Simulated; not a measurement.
# How strongly the parts of twisted h-AlN/h-SiC alternating trilayer, 27.80° (78 atoms) bind: runs compared

Aim: the interaction energy between the two parts of twisted h-AlN/h-SiC alternating trilayer, 27.80° (78 atoms) and its distance dependence.

Computed with an electronic-structure code: Kohn-Sham DFT, PBE+D3(BJ), PAW (set soft_2), plane waves.

### 1. The cell as built

The cell holds 78 atoms: 26 Al, 26 N, 13 Si and 13 C. Cell: a = 11.231 Å, b = 11.231 Å, c = 20.350 Å, α = 90.0°, β = 90.0°, γ = 120.0°. It derives from AlN and SiC. h-AlN (a = 3.13 Å) under h-SiC (a = 3.1 Å), alternating trilayer, commensurate cell of 13 unit cells a layer, twist 27.80 deg, both strained to the mean lattice constant; facing planes 3.16, 3.19 Å apart; 14 Å of vacuum; layers as built, displaced by a Gaussian of 0.01 Å. Regions: layer 1, 26 atoms (13 Al and 13 N); layer 2, 26 atoms (13 Si and 13 C); layer 3, 26 atoms (13 Al and 13 N). Vacuum lies along c.

### 2. The reference run

The reference is a single point at the end of the relaxation.

The parts (lower: layer 1 and layer 2 and upper: layer 3) keep their atoms where they stand in it, and shifted cells move the upper part rigidly.

Its input, with most atom lines left out:

```yaml
crystal:
  lattice:
    - [11.2313, 0.0, 0.0]
    - [-5.61565, 9.72659, 0.0]
    - [0.0, 0.0, 20.35]
  atoms:
    - { symbol: Al, position: [0.12913, 0.17886, 0.33842] }
    - { symbol: "N", position: [0.17935, 0.04939, 0.33704] }
    - { symbol: Al, position: [0.20493, 0.48693, 0.3348] }
    - { symbol: "N", position: [0.25612, 0.35869, 0.33634] }
    - { symbol: Al, position: [0.2824, 0.79448, 0.33496] }
    - { symbol: "N", position: [0.33335, 0.66617, 0.32808] }
    - { symbol: Al, position: [0.35941, 0.10248, 0.33719] }
    [... atom lines 8 to 78 left out ...]
kpoints:
  mp_grid: { grid: [3, 3, 1] }
hamiltonian:
  xc: pbe
  dispersion: d3bj
scf:
  occupations: { method: fermi_dirac, width: 0.025 }
output:
  forces: true
  populations: true
  dos:
    method: { smearing: { sigma: 0.15 } }
    de: 0.1
    projected:
      site_lists:
        Al: [Al]
        C: [C]
        "N": ["N"]
        Si: [Si]
        layer_1: [0, 1, 2, 3, 4, 5, 6, 7, 8, 9, 10, 11, 12, 13, 14, 15, 16, 17, 18, 19, 20, 21, 22, 23, 24, 25]
        layer_2: [26, 27, 28, 29, 30, 31, 32, 33, 34, 35, 36, 37, 38, 39, 40, 41, 42, 43, 44, 45, 46, 47, 48, 49, 50, 51]
        layer_3: [52, 53, 54, 55, 56, 57, 58, 59, 60, 61, 62, 63, 64, 65, 66, 67, 68, 69, 70, 71, 72, 73, 74, 75, 76, 77]
  eigenvalues: true
  write_density: true
  write_potential: true
  volumetric_format: npy
  elf: true
```

| Property | Result |
| --- | --- |
| free energy per atom | -455.6035 eV/atom |
| r.m.s. force component | 0.00281 eV/Å |

Filled and empty levels are parted by 1.84 eV (on the run's k-points); a semilocal functional tends to put such gaps too low.

### 3. The runs

Each row is one run, on 4 threads of Intel Xeon 6975P-C (Granite Rapids), shared host. The free energy is the program's total, comparable only between runs with the same functional, potentials and atoms, or as a whole against its parts.

| run | atoms | outcome | ionic steps, all passes | free energy (eV) | time | host memory (GiB) |
| --- | --- | --- | --- | --- | --- | --- |
| Single point at the start | 78 | converged | - | -35536.345 | 53 s | 8.6 |
| Relaxation | 78 | converged | 5 | -35537.074 | 3.9 min | 8.7 |
| Single point at the relaxed geometry | 78 | converged | - | -35537.074 | 1.9 min | 9.2 |
| The lower part alone | 52 | converged | - | -23529.912 | 58 s | 6.5 |
| The upper part alone | 26 | converged | - | -12004.364 | 32 s | 3.7 |
| Upper part moved by +0.3 Å | 78 | converged | - | -35536.875 | 59 s | 8.7 |
| Upper part moved by -0.3 Å | 78 | converged | - | -35536.693 | 59 s | 8.7 |
| Upper part moved by +0.8 Å | 78 | converged | - | -35536.198 | 60 s | 8.7 |
| Upper part moved by +1.6 Å | 78 | converged | - | -35535.328 | 57 s | 8.6 |
| Upper part moved by +3 Å | 78 | converged | - | -35534.690 | 60 s | 8.6 |
| Whole cell, PBE | 78 | converged | - | -35523.464 | 52 s | 8.6 |
| Lower part, PBE | 52 | converged | - | -23521.662 | 33 s | 6.1 |
| Upper part, PBE | 26 | converged | - | -12001.948 | 18 s | 3.5 |
| Whole cell, PBE+D4 | 78 | converged | - | -35540.288 | 52 s | 8.6 |
| Lower part, PBE+D4 | 52 | converged | - | -23532.108 | 31 s | 6.1 |
| Upper part, PBE+D4 | 26 | converged | - | -12005.119 | 18 s | 3.4 |

In some runs the program notes that the exchange-correlation potential is rough where the density is thin and the dispersion model switches parameters near this geometry.

### 4. Interaction energy

Whole cell less its two parts, each frozen at the geometry of the whole and solved in the same cell with the same functional, so that energy zeros cancel. The upper part is 'layer 3' and the lower part 'layer 1 and layer 2', so the cut is under the top layer, which needn't be the twisted interface. The nearest atoms of the two parts stand 3.29 Å apart. The face is 109.2 Å².

| functional | interaction energy (eV) | of it, the added dispersion term (eV) | per area (meV/Å²) | per area (J/m²) | per atom of the upper part (meV) |
| --- | --- | --- | --- | --- | --- |
| PBE+D3(BJ) | -2.798 | -2.944 | -25.6 | -0.41 | -107.6 |
| PBE | 0.146 | - | 1.3 | 0.02 | 5.6 |
| PBE+D4 | -3.061 | -3.207 | -28.0 | -0.45 | -117.7 |

### 5. Energy against separation

The upper part is moved rigidly along the normal from its place in the reference.

| shift (Å) | energy change (eV) | per area (meV/Å²) | share of the binding lost (%) | gap (eV) |
| --- | --- | --- | --- | --- |
| -0.3 | 0.381 | 3.49 | - | 1.54 |
| +0.0 | 0.000 | 0.00 | - | 1.84 |
| +0.3 | 0.199 | 1.82 | 7 | 2.04 |
| +0.8 | 0.876 | 8.02 | 31 | 2.18 |
| +1.6 | 1.746 | 15.99 | 62 | 2.22 |
| +3.0 | 2.383 | 21.82 | 85 | 2.22 |

### 6. Levels of whole and parts

| cell | gap (eV) | vacuum level at the upper face, over the highest filled level, or over E_F where no gap is given (eV) | moment (μB) |
| --- | --- | --- | --- |
| whole | 1.84 | 5.05 | no spin |
| lower part | 2.22 | 5.07 | no spin |
| upper part | 2.92 | 5.38 | no spin |

### 7. Outcome

The parts bind with 25.6 meV/Å² (2.80 eV for the cell) at the level PBE+D3(BJ), the size of van der Waals binding between sheets. The added dispersion term contributes -2.944 eV, the functional itself 0.146 eV. At this one geometry the functionals range from -28.0 (PBE+D4) to 1.3 meV/Å² (PBE). The curvature over ±0.3 Å is 0.94×10²⁰ N/m³, and the energy rises faster on the near side. At +3.0 Å, 85 % of the binding is lost; the shift also narrows the vacuum to the periodic image. On the run's k-points the gap of the whole, 1.84 eV, lies 0.38 eV under the smaller of the parts', as staggered bands of the two parts or hybridisation would give.

**Limits.** The parts are frozen, so the energy of their deformation isn't counted. No correction is made for dipoles across the vacuum, and the parts also feel their periodic images through it.

The DFT runs together took 17 min of wall time.

[Logs are printed without paths, hosts, clocks, repeated set-up lines and the standing remarks that a program may print on its own settings, such as how far it seeks lower states.]

[Hosts, paths, dates, database ids (printed as entryN), source tags and the programs' standing remarks are cut or masked in the printed files.]
